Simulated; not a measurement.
# Pt(111) + 2 layers Au(111) / 5.0 Å vacuum / Pt(111) under bias, part 2 of 2

Aim: the current through Pt(111) + 2 layers Au(111) / 5.0 Å vacuum / Pt(111) against voltage, with the density solved under bias.

unnamed code; plane-wave DFT, PBE, PAW files; density and current solved under bias between two reservoirs (Landauer), atoms on ideal sites.

So far. Step 2 (The bias sweep): The biased cycles converged, and the potential of a lead differs from one period to the next by at most 32 meV, within some hundredths of an eV as wanted.

### 4. The same junction, with changed settings: output.current_voltage.de = 0.01

The run is repeated with changed settings as a check of sensitivity.

This step: plane-wave DFT, PBE, PAW files; density and current solved under bias between two reservoirs (Landauer), atoms on ideal sites; changed: output.current_voltage.de = 0.01.

Contents of input.yaml:

```yaml
crystal:
  lattice:
    - [2.7731313745, 0.0, 0.0]
    - [-1.3865656872, 2.4016022183, 0.0]
    - [0.0, 0.0, 69.2364499509]
  atoms:
    - { symbol: Pt, position: [0.0, 0.0, 0.1011028151] }
    - { symbol: Pt, position: [0.3333333333, 0.6666666667, 0.133805998] }
    - { symbol: Pt, position: [0.6666666667, 0.3333333333, 0.1665091809] }
    - { symbol: Pt, position: [0.0, 0.0, 0.1992123638] }
    - { symbol: Pt, position: [0.3333333333, 0.6666666667, 0.2319155467] }
    - { symbol: Pt, position: [0.6666666667, 0.3333333333, 0.2646187296] }
    - { symbol: Pt, position: [0.0, 0.0, 0.2973219125] }
    - { symbol: Pt, position: [0.3333333333, 0.6666666667, 0.3300250954] }
    - { symbol: Pt, position: [0.6666666667, 0.3333333333, 0.3627282783] }
    - { symbol: Pt, position: [0.0, 0.0, 0.3954314612] }
    - { symbol: Pt, position: [0.3333333333, 0.6666666667, 0.4281346441] }
    - { symbol: Au, position: [0.6666666667, 0.3333333333, 0.4628738435] }
    - { symbol: Au, position: [0.0, 0.0, 0.4996490594] }
    - { symbol: Pt, position: [0.6666666667, 0.3333333333, 0.5718653559] }
    - { symbol: Pt, position: [0.0, 0.0, 0.6045685388] }
    - { symbol: Pt, position: [0.3333333333, 0.6666666667, 0.6372717217] }
    - { symbol: Pt, position: [0.6666666667, 0.3333333333, 0.6699749046] }
    - { symbol: Pt, position: [0.0, 0.0, 0.7026780875] }
    - { symbol: Pt, position: [0.3333333333, 0.6666666667, 0.7353812704] }
    - { symbol: Pt, position: [0.6666666667, 0.3333333333, 0.7680844533] }
    - { symbol: Pt, position: [0.0, 0.0, 0.8007876362] }
    - { symbol: Pt, position: [0.3333333333, 0.6666666667, 0.8334908191] }
    - { symbol: Pt, position: [0.6666666667, 0.3333333333, 0.866194002] }
    - { symbol: Pt, position: [0.0, 0.0, 0.8988971849] }
kpoints:
  mp_grid: { grid: [8, 8, 1] }
hamiltonian:
  xc: pbe
scf:
  occupations: { method: fermi_dirac, width: 0.1 }
  max_iter: 80
output:
  current_voltage:
    leads: [[4, 5], [17, 18]]
    bias: [0.5, -0.5, 1.0, -1.0]
    kmesh: [18, 18]
    de: 0.01
    electrode_ends: [12, 13]
  write_potential: true
  write_density: true
  volumetric_format: npy
```

Launch:

```console
$ dft run input.yaml --threads 4 --pin off --max-ram 15360MiB --backend cpu --events-out ev --progress --plain --runs-dir out
```

Numbers of over 12 decimals in the logs are rounded to 6 here.

Output:

```text
[...]
Crystal: 24 atoms, lattice volume = 461.112 Å³
Basis set: ecut = 420 eV, 9063 PW (Γ)
Bands: 261, of which v1, the nominal top of the filled ones, is band 217 counted from 1 (216 counted from 0)
Symmetry: 6 space group operations
[...]
k-points: 10 of 64 (time reversal used)
[...]
SCF iter   1: F=—  HF=-301803.921801 eV  |F-HF|=—  |Δ(HF+E_count)|=         —  Δρ=3.67e-2  dr2=1.50e3  ethr=1.77e-3  ⟨swp⟩=6.7  Hψ=10087  notcnv=0  defer=108
[...]
SCF iter  12: F=-301802.953528 eV  HF=-301802.953528 eV  |F-HF|=1.51e-8  |Δ(HF+E_count)|=   1.40e-9  Δρ=6.60e-7  dr2=1.62e-8  ethr=2.30e-11  ⟨swp⟩=12.4  Hψ=9438  notcnv=0
SCF 1 converged in 12 iterations: F = -301802.953528 eV  dr2 = 1.62e-8
[...]
bias +0 V, iteration  1: dr2 1.80e-1 eV, mean Fermi level 17.1576 eV
bias +0 V, iteration  2: dr2 4.24e-3 eV, mean Fermi level 17.1544 eV
bias +0 V, iteration  3: dr2 2.49e-3 eV, mean Fermi level 17.1573 eV
bias +0 V, iteration  4: dr2 3.54e-4 eV, mean Fermi level 17.1574 eV
bias +0 V, iteration  5: dr2 6.96e-5 eV, mean Fermi level 17.1581 eV
bias +0 V, iteration  6: dr2 1.15e-5 eV, mean Fermi level 17.1581 eV
bias +0 V, iteration  7: dr2 3.25e-6 eV, mean Fermi level 17.1581 eV
bias +0 V, iteration  8: dr2 3.57e-7 eV, mean Fermi level 17.1580 eV
bias +0 V, iteration  9: dr2 1.25e-7 eV, mean Fermi level 17.1580 eV
bias +0 V, iteration 10: dr2 8.40e-9 eV, mean Fermi level 17.1580 eV
bias +0.5 V, iteration  1: dr2 2.51e3 eV, mean Fermi level 17.1838 eV
bias +0.5 V, iteration  2: dr2 5.67e2 eV, mean Fermi level 17.1513 eV
bias +0.5 V, iteration  3: dr2 2.16e0 eV, mean Fermi level 17.1412 eV
bias +0.5 V, iteration  4: dr2 8.01e-1 eV, mean Fermi level 17.1421 eV
bias +0.5 V, iteration  5: dr2 4.29e-2 eV, mean Fermi level 17.1421 eV
bias +0.5 V, iteration  6: dr2 5.23e-3 eV, mean Fermi level 17.1418 eV
bias +0.5 V, iteration  7: dr2 1.96e-4 eV, mean Fermi level 17.1418 eV
bias +0.5 V, iteration  8: dr2 2.34e-4 eV, mean Fermi level 17.1421 eV
bias +0.5 V, iteration  9: dr2 1.46e-5 eV, mean Fermi level 17.1420 eV
bias +0.5 V, iteration 10: dr2 9.16e-7 eV, mean Fermi level 17.1420 eV
bias +0.5 V, iteration 11: dr2 1.05e-7 eV, mean Fermi level 17.1420 eV
bias +0.5 V, iteration 12: dr2 6.56e-8 eV, mean Fermi level 17.1420 eV
bias -0.5 V, iteration  1: dr2 7.71e-4 eV, mean Fermi level 17.1740 eV
bias -0.5 V, iteration  2: dr2 2.78e-4 eV, mean Fermi level 17.1745 eV
bias -0.5 V, iteration  3: dr2 4.29e-5 eV, mean Fermi level 17.1743 eV
bias -0.5 V, iteration  4: dr2 3.97e-6 eV, mean Fermi level 17.1745 eV
bias -0.5 V, iteration  5: dr2 1.23e-6 eV, mean Fermi level 17.1744 eV
bias -0.5 V, iteration  6: dr2 2.65e-7 eV, mean Fermi level 17.1744 eV
bias -0.5 V, iteration  7: dr2 4.90e-8 eV, mean Fermi level 17.1744 eV
bias +1 V, iteration  1: dr2 1.25e-2 eV, mean Fermi level 17.1252 eV
bias +1 V, iteration  2: dr2 2.66e-2 eV, mean Fermi level 17.1236 eV
bias +1 V, iteration  3: dr2 4.04e-3 eV, mean Fermi level 17.1239 eV
bias +1 V, iteration  4: dr2 1.32e-3 eV, mean Fermi level 17.1239 eV
bias +1 V, iteration  5: dr2 1.89e-4 eV, mean Fermi level 17.1239 eV
bias +1 V, iteration  6: dr2 1.12e-4 eV, mean Fermi level 17.1239 eV
bias +1 V, iteration  7: dr2 1.16e-5 eV, mean Fermi level 17.1238 eV
bias +1 V, iteration  8: dr2 1.19e-6 eV, mean Fermi level 17.1238 eV
bias +1 V, iteration  9: dr2 5.90e-7 eV, mean Fermi level 17.1238 eV
bias +1 V, iteration 10: dr2 4.92e-8 eV, mean Fermi level 17.1238 eV
bias -1 V, iteration  1: dr2 1.87e-2 eV, mean Fermi level 17.1923 eV
bias -1 V, iteration  2: dr2 5.68e-3 eV, mean Fermi level 17.1914 eV
bias -1 V, iteration  3: dr2 2.15e-2 eV, mean Fermi level 17.1903 eV
bias -1 V, iteration  4: dr2 1.76e-3 eV, mean Fermi level 17.1903 eV
bias -1 V, iteration  5: dr2 1.90e-3 eV, mean Fermi level 17.1903 eV
bias -1 V, iteration  6: dr2 3.78e-4 eV, mean Fermi level 17.1903 eV
bias -1 V, iteration  7: dr2 5.33e-5 eV, mean Fermi level 17.1903 eV
bias -1 V, iteration  8: dr2 1.00e-5 eV, mean Fermi level 17.1902 eV
bias -1 V, iteration  9: dr2 3.86e-5 eV, mean Fermi level 17.1901 eV
bias -1 V, iteration 10: dr2 1.50e-6 eV, mean Fermi level 17.1902 eV
bias -1 V, iteration 11: dr2 8.13e-8 eV, mean Fermi level 17.1902 eV
transmission: 174 of 1739 steps passed
transmission: 348 of 1739 steps passed
[...]
transmission: 1739 of 1739 steps passed
[...]
SCF converged after 12 iterations
Free energy (F): -301802.953528 eV
[...]
Internal energy: -301801.642286 eV  (E = F + TS)
E sigma→0 (E₀):  -301802.297907 eV
Entropy (-TS):   -1.311242 eV (-54.635 meV/atom)
Fermi energy:    17.154845 eV
[...]
--- Band table (eV; the first three rows and the last of 10) ---
  k-point 0: bands = [... 213 lower, 15.8974, 15.9328, 15.9328, 16.0203, 16.1387, 16.2024, 16.2024, 16.2429, ... 40 higher]
  k-point 1: bands = [... 213 lower, 15.8104, 15.8300, 15.9733, 15.9963, 16.0107, 16.1506, 16.2463, 16.2786, ... 40 higher]
  k-point 2: bands = [... 213 lower, 16.0691, 16.1902, 16.1975, 16.2027, 16.3464, 16.3653, 16.5854, 16.6192, ... 40 higher]
  k-point 9: bands = [... 213 lower, 17.1911, 17.2022, 17.2095, 20.5615, 20.7364, 21.0811, 21.0826, 21.0842, ... 40 higher]
--- Current–voltage curve ---
[...]
electrodes : end at 34.59 and 39.59 Å
  density    : 276 bands, filled at a thermal energy of 1.000e-1 eV; current at 300 K
[...]
-0.5    -1.7808e-6          -1.6499e-6           -1.7814e-6      2.1800e-11     -0.495          -7.18e-3           31.7   7
[...]
-1    -3.7086e-6          -3.4112e-6           -3.7088e-6      1.0120e-10     -0.989          -1.45e-2           32.1   11
  At 0 V the conductance is 3.3003e-6 S, 4.9554e13 S/m².
```

Run time: 23 min. Hardware: 4 threads of Arm Neoverse V1, shared host; peak memory 3.1 GiB.

This step gave:

| Item | Value |
| --- | --- |
| I/V at the lowest positive bias, per cell | 0.03914 G₀ |

Cell area 6.660 Å². Current through one cell, I against bias:

```csv
bias (V),"current through one cell, I (μA)"
-1.000,-3.71
-0.500,-1.78
0.000,0
0.500,1.52
1.000,2.82
```

Curves for up to five of the biases; the window between the two Fermi levels is ±V/2. Transmission per spin, zone mean against energy, zero at the mean Fermi level; read off at these points:

```csv
energy (eV),0 V,0.5 V,-0.5 V,1 V,-1 V
-0.750,-,-,-,0.0140,0.0509
-0.700,-,-,-,0.0154,0.0497
-0.650,-,-,-,0.0189,0.0510
-0.600,-,-,-,0.0193,0.0522
-0.550,-,-,-,0.0218,0.0512
-0.500,-,0.0311,0.0486,0.0211,0.0532
-0.450,-,0.0357,0.0516,0.0240,0.0536
-0.400,-,0.0405,0.0539,0.0235,0.0539
-0.370,-,0.0531,0.0541,0.0240,0.0573
-0.350,-,0.0433,0.0541,0.0245,0.0629
-0.300,-,0.0419,0.0542,0.0276,0.0597
-0.280,-,0.0418,0.0567,0.0291,0.0555
-0.250,0.0451,0.0382,0.0563,0.0310,0.0528
-0.200,0.0449,0.0389,0.0518,0.0358,0.0537
-0.150,0.0464,0.0393,0.0522,0.0387,0.0523
-0.120,0.0433,0.0398,0.0528,0.0493,0.0509
-0.100,0.0434,0.0391,0.0525,0.0433,0.0504
-0.050,0.0442,0.0386,0.0457,0.0402,0.0494
-0.030,0.0448,0.0384,0.0446,0.0400,0.0507
0.000,0.0405,0.0380,0.0440,0.0399,0.0480
0.050,0.0415,0.0381,0.0433,0.0400,0.0456
0.080,0.0428,0.0384,0.0437,0.0402,0.0449
0.100,0.0425,0.0389,0.0440,0.0407,0.0438
0.150,0.0404,0.0395,0.0394,0.0411,0.0432
0.160,0.0414,0.0393,0.0391,0.0410,0.0427
0.200,0.0375,0.0400,0.0393,0.0413,0.0425
0.250,0.0369,0.0406,0.0354,0.0410,0.0413
0.300,-,0.0403,0.0358,0.0410,0.0409
0.350,-,0.0404,0.0360,0.0415,0.0403
0.400,-,0.0405,0.0355,0.0408,0.0380
0.450,-,0.0406,0.0352,0.0390,0.0368
0.500,-,0.0409,0.0345,0.0397,0.0370
0.550,-,-,-,0.0396,0.0362
0.600,-,-,-,0.0396,0.0412
0.650,-,-,-,0.0399,0.0320
0.700,-,-,-,0.0402,0.0312
0.750,-,-,-,0.0409,0.0307
```

Open channels of the leads at 0 V, zone mean against energy, zero at the Fermi level:

```csv
energy (eV),channels left,channels right
-0.260,1.93,1.97
-0.240,1.97,1.97
-0.220,2.06,2.06
-0.210,2.06,2.06
-0.190,2.06,2.06
-0.170,2.08,2.08
-0.150,2.15,2.12
-0.130,1.97,1.90
-0.120,1.90,1.90
-0.100,1.93,1.93
-0.080,1.93,1.93
-0.060,1.91,1.91
-0.040,1.99,1.95
-0.030,1.91,1.91
-0.010,1.88,1.88
0.000,1.84,1.84
0.010,1.80,1.80
0.030,1.79,1.79
0.040,1.79,1.79
0.060,1.76,1.76
0.080,1.73,1.69
0.100,1.64,1.64
0.120,1.64,1.64
0.130,1.56,1.53
0.150,1.40,1.36
0.170,1.36,1.32
0.190,1.23,1.23
0.210,1.19,1.19
0.220,1.19,1.19
0.240,1.18,1.18
0.260,1.14,1.14
```

The Hartree potential energy less that at 0 V, planar mean by z:

| z (Å) | 0.5 V (eV) | -0.5 V (eV) | 1 V (eV) | -1 V (eV) |
| --- | --- | --- | --- | --- |
| 5 | 0.210 | -0.214 | 0.416 | -0.421 |
| 10 | 0.234 | -0.233 | 0.466 | -0.467 |
| 15 | 0.232 | -0.231 | 0.463 | -0.463 |
| 20 | 0.231 | -0.232 | 0.461 | -0.464 |
| 25 | 0.233 | -0.233 | 0.465 | -0.467 |
| 30 | 0.230 | -0.231 | 0.460 | -0.462 |
| 35 | 0.205 | -0.207 | 0.424 | -0.412 |
| 40 | -0.261 | 0.262 | -0.523 | 0.523 |
| 45 | -0.263 | 0.263 | -0.528 | 0.525 |
| 50 | -0.263 | 0.263 | -0.529 | 0.524 |
| 55 | -0.265 | 0.265 | -0.533 | 0.530 |
| 60 | -0.266 | 0.266 | -0.534 | 0.532 |
| 65 | -0.213 | 0.210 | -0.426 | 0.419 |

The conductance at 0 V is unchanged within 0.05 %.

### 5. Results

* conductance at 0 V: 5.0e13 S/m²
* current density at -1 V: -5.57e13 A/m²
* current density at -0.5 V: -2.67e13 A/m²
* current density at 0.5 V: 2.28e13 A/m²
* current density at 1 V: 4.23e13 A/m²
* voltage drop at 1 V: 0.991 V

**Reading.** The junction passes 4.2e13 A/m² at 1 V and has a conductance of 5.0e13 S/m² at 0 V. With 0.043 G0 per surface cell the junction is in the tunnelling regime. 99.1 % of the bias falls between the cuts in the two leads at 1 V, the rest at the reservoirs. From 0.5 to 1 V in size, I/V changes by a factor of 0.93 on the positive branch (near linear) and 1.0 on the negative one (near linear). At ±1 V the current is 1.3 times larger when the upper lead has the higher Fermi level, and the half mesh gives the same sense (1.4). On every other k-point the current differs by up to 15 % (at 1 V), so the mesh isn't converged. Spin-orbit coupling is left out, which matters for Au and Pt. Au(111) is compressed by 3.8 % in plane to fit Pt(111), at its own atomic volume.

[Logs are printed without paths, hosts, clocks, repeated set-up lines and the standing remarks that a program may print on its own settings, such as how far it seeks lower states.]

[Hosts, paths, dates, database ids (printed as entryN), source tags and the programs' standing remarks are cut or masked in the printed files.]
